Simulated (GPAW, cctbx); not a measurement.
## How far are the atoms of RbBr from free atoms?

Question: by how much does bonding change the X-ray structure factors of RbBr, how firmly does DFT give the change, and what does a routine refinement make of it?

The structure was built from the caesium chloride structure type, with a starting volume within about 10 % of a database entry's, and then relaxed; it need not be the stable form. All numbers below are calculated.

### 1. Find the equilibrium geometry

The density hangs on the geometry, so cell and atoms are relaxed first, with the symmetry held. The cutoff is set higher than for the density because stress converges slowly with plane waves.

Settings: GPAW 26.7.0, PBE, 570 eV, 4×4×4 k-points, Fermi–Dirac width 0.05 eV, BFGS to 0.03 eV/Å.

```text
cell
1.0
     4.249577236    0.000000000    0.000000000
     0.000000000    4.249577236    0.000000000
     0.000000000    0.000000000    4.249577236
Rb Br
1 1
Direct
0.000000000 0.000000000 0.000000000
0.500000000 0.500000000 0.500000000
```

```console
$ OMP_NUM_THREADS=1 gpaw python run.py > gpaw.log
```

```text
BFGS:    0       -5.952221        0.109119
BFGS:    1       -5.952699        0.102489
BFGS:    2       -5.955867        0.008988
cell  4.1954 4.1954 4.1954  90.00 90.00 90.00
volume 73.845 A^3, largest force 0.000 eV/A, largest stress 0.04 GPa
```

After 2 steps the volume has changed by -3.8 % and the energy by -0.004 eV; the largest stress left is 0.04 GPa. It took 48 s on 1 core of Intel(R) Xeon(R) Processor @ 2.80GHz (Skylake/Cascade Lake) (shared host), peak memory 0.17 GiB.

Relaxed structure: Pm-3m (no. 221), a = 4.1954 Å, b = 4.1954 Å, c = 4.1954 Å, α = 90.00°, β = 90.00°, γ = 90.00°.

| atom | mult. | x | y | z |
| --- | --- | --- | --- | --- |
| Rb1 | 1 | 0 | 0 | 0 |
| Br1 | 1 | 1/2 | 1/2 | 1/2 |

### 2. The all-electron density

X-rays see the whole electron density, so the PAW density is rebuilt with its core regions. Subtracting spherical free atoms from the same code cancels the cores and leaves the deformation density Δρ, the part due to bonding.

Settings: PBE, 450 eV, 5×5×5 k-points, Fermi–Dirac width 0.05 eV; primitive cell of 2 atoms.

```console
$ OMP_NUM_THREADS=1 gpaw python run.py > gpaw.log
```

```text
|iter:   1|       0s |   -6.167269 | -1.10 |       |
|iter:   2|       1s |   -6.127256 | -3.04 | -1.30 |
|iter:   3|       2s |   -5.953380 | -1.79 | -1.33 |
...
|iter:   6|       5s |   -5.954415c| -5.57 | -2.88 |
|iter:   7|       6s |   -5.954426c| -6.64 | -3.42 |
|iter:   8|       7s |   -5.954426c| -7.98c| -4.29c|
```

```text
grid (42, 42, 42)  electrons 72.000  moved by bonding 0.340 e
deformation density beyond 0.5 A of the nuclei: max 0.033, min -0.015 e/A^3
atom        x       y       z   Voronoi charge  moment
Rb1    0.0000  0.0000  0.0000      0.286       0.00
Br2    0.5000  0.5000  0.5000     -0.286       0.00
mean inner potential of superposed free atoms 11.849 V
total magnetic moment 0.000 muB
```

Deformation density in a plane through the shortest contact of the Rb atom at the origin, in 0.01 e/Å³ (clipped at ±99); x from -1.6 to 5.2 Å, y from 2.4 down to -2.4 Å:

```text
 -1  -1  -1   0   2   3   3   3   2   0   0  -1  -1   0   0   0
 -1  -1  -1  -1   0   1   2   1   0   0   0   0   0  -1  -1  -1
 -1  -1  -1  -1  -1   0   0   0   0   0   0   1   1   0   0  -1
 -1  -1  -1  -1  -1  -1  -1  -1   0   0   1   2   3   2   1  -1
 -1  -1   0   0   0   0  -1  -1   0   2   3   2   2   3   2   0
 -1  -1   0  -1  -1   0  -1  -1   1   3   2  -1  -1   2   3   1
  0   0   0   .   .   0   0   0   1   3   1   .   .   1   3   1
 -1  -1   0  -1  -1   0  -1  -1   1   3   2  -1  -1   2   3   1
 -1  -1   0   0   0   0  -1  -1   0   2   3   2   2   3   1   0
 -1  -1  -1  -1  -1  -1  -1  -1  -1   1   2   3   2   1   0   0
  0   0   0  -1  -1  -1  -1  -1  -1   0   0   1   1   0   0   0
  1   2   1   0  -1  -1  -1  -1  -1  -1  -1   0   0   0   0   0
  3   3   3   2   0  -1  -1  -1   0   0   0  -1  -1   0   1   2
```

Atoms in or within 0.15 Å of the plane: Rb (0.0, 0.0), Br (3.6, 0.0) Å. Dots mark points within about 0.45 Å of a nucleus; large values next to them are atomic features.

Br gains most (-0.29 e) and Rb loses most (+0.29 e), as electronegativity suggests. Such charges fall far short of formal ones, since overlapping free atoms already put density on their neighbours. Along the shortest contact from the Rb atom at the map's origin, Rb–Br at 3.63 Å, Δρ is 0.00 e/Å³ at the midpoint and highest, +0.03, 2.58 Å from Rb (points within 0.5 Å of a nucleus left out): little piles up between the atoms, as in an ionic contact (the run has a band gap). Point values carry grid noise of about 0.01 e/Å³. The run needed 8 iterations, 17 s.

### 3. From the density to structure factors

The Fourier components of Δρ, added to those of the free atoms, give the static X-ray structure factors; the Mott–Bethe relation turns them into the Fourier components V of the potential that fast electrons feel.

```text
static structure factors of the conventional cell: F in electrons, V (Mott-Bethe) in volts
   h  k  l      d  |F| table  |F| free   |F| DFT   change   |V| free  |V| DFT  change %
   0  1  0  4.1954     1.493     1.513     1.269   -0.244     0.532    0.799     50.2
   0  1  1  2.9666    60.026    60.044    60.152    0.108     6.531    6.472     -0.9
   1  1  1  2.4222     1.614     1.601     1.652    0.051     0.145    0.127    -12.8
   0  2  0  2.0977    53.763    53.782    53.718   -0.064     4.976    4.993      0.4
   0  2  1  1.8762     1.424     1.433     1.492    0.059     0.124    0.111    -10.3
   1  2  1  1.7128    49.600    49.594    49.548   -0.046     4.080    4.088      0.2
   0  2  2  1.4833    46.536    46.510    46.479   -0.031     3.481    3.485      0.1
   1  2  2  1.3985     1.125     1.148     1.156    0.008     0.103    0.102     -0.9
   0  3  0  1.3985     1.125     1.148     1.170    0.022     0.103    0.101     -2.5
   0  3  1  1.3267    44.115    44.076    44.051   -0.025     3.051    3.053      0.1
   1  3  1  1.2650     1.067     1.087     1.091    0.004     0.091    0.090     -0.4
   2  2  2  1.2111    42.101    42.053    42.042   -0.011     2.726    2.727      0.0
   0  3  2  1.1636     1.050     1.065     1.062   -0.003     0.079    0.079      0.3
   1  3  2  1.1213    40.363    40.306    40.302   -0.004     2.473    2.474      0.0
```

The largest X-ray change is -0.24 e on 010, 16.1 % of |F|. For electrons V goes as (Z − F)/g², so a change of F counts against Z − F, which is small at low angle and wherever the atoms' terms cancel: |V| of 010 moves by +50.2 % (0.53 to 0.80 V) against -16.1 % in |F|. The last three rows change by 0.01 e or less, against 0.24 e at the top: the effect is concentrated at low angle. The tabulated Hartree–Fock atoms differ from the free DFT atoms by up to 0.06 e, so the choice of reference atom matters too.

### 4. The functional ladder

The same geometry is run with other functionals, to see whether the bonding signal is larger than the spread between approximations. Free atoms are LDA for LDA and PBE otherwise, meta-GGAs and hybrids keep PBE cores; hybrids take a coarser mesh, so PBE is repeated on it.

| run | ΔF 010 (e) | ΔF 011 (e) | ΔF 020 (e) | q(Br) (e) | moved (e) | time |
| --- | --- | --- | --- | --- | --- | --- |
| PBE | -0.244 | +0.108 | -0.064 | -0.286 | 0.340 | 17 s |
| LDA | -0.228 | +0.085 | -0.067 | -0.268 | 0.308 | 9.2 s |
| revPBE | -0.255 | +0.126 | -0.063 | -0.300 | 0.382 | 11 s |
| PBE0 3×3×3 | -0.264 | +0.119 | -0.071 | -0.308 | 0.378 | 12 min |
| PBE 3×3×3 | -0.247 | +0.110 | -0.066 | -0.288 | 0.344 | 7.8 s |

At the base's settings ΔF(010) spans -0.255 to -0.228 e, a spread of 11 % of the PBE value; over the three listed reflections the spread is at most 38 %, so the sign holds and the size hangs on the functional. Like for like on the coarse mesh, ΔF(010) goes from -0.247 e (PBE) to -0.264 e (PBE0), at 92 times the time; the mesh alone moves PBE by -0.003 e. The hybrid runs use crystal symmetry and a single coarse mesh, with no separate check of either. Times are from shared hosts.

### 5. Refining ordinary atoms against data with bonding

Routine crystallography fits spherical atoms. To see the bias, intensities are simulated from tabulated atoms plus the DFT change ΔF, so that bonding alone can misfit (3406 reflections of the full sphere, merged to the counts below, to 0.45 Å, 1 % proportional noise plus counting noise, assumed isotropic U as listed, Δρ smeared by the mean U) and refined with cctbx over different ranges.

```csv
range,data,R1,GooF,U Rb1 (true 0.0038),U Br1 (true 0.0039),largest shift (Å),"Δρ max, min (e/Å³)"
all data,119,0.0019,0.93,0.0038,0.0039,0.0000,"0.07, -0.08"
"low resolution, d > 0.84",24,0.0017,1.27,0.0039,0.0040,0.0000,"0.04, -0.06"
"high order, d < 0.75",86,0.0020,0.84,0.0038,0.0039,0.0000,"0.06, -0.06"
"occupancies free, d > 0.7",39,0.0018,1.17,0.0038,0.0039,0.0000,"0.06, -0.05"
```

With all data GooF is 0.93, so at this noise the bonding hardly shows; the top residual peak, near noise level, lies 1.74 Å from Rb and 2.50 Å from Br. No U is off by more than 3 s.u. at low resolution. Symmetry fixes every coordinate, so the shifts are zero by construction. With Rb1 held at 1 and the scale free, the other occupancies refine to Br1 1.000(0.001), within three s.u. of full.

### 6. Answer

Bonding moves 0.34 e in the primitive cell of RbBr and changes the structure factors of the conventional cell in the table above by at most 0.24 e (010, 16.1 %). The shortest bond, Rb–Br, has Δρ = 0.00 e/Å³ at its midpoint, which with the charge transfer marks a mainly ionic contact. At the base's settings ΔF(010) spans -0.255 to -0.228 e, a spread of 11 % of the PBE value; over the three listed reflections the spread is at most 38 %, so the sign holds and the size hangs on the functional. With all data GooF is 0.93, so at this noise the bonding hardly shows. Limits: static density, frozen cores, no spin–orbit coupling.

[Outputs are excerpts: Python notices, other lines and further rows are left out; steps that failed or that the build refused (PBEsol, TPSS) are not shown.]

[Logs are printed without paths, hosts, clocks, repeated set-up lines and the standing remarks that a program may print on its own settings, such as how far it seeks lower states.]
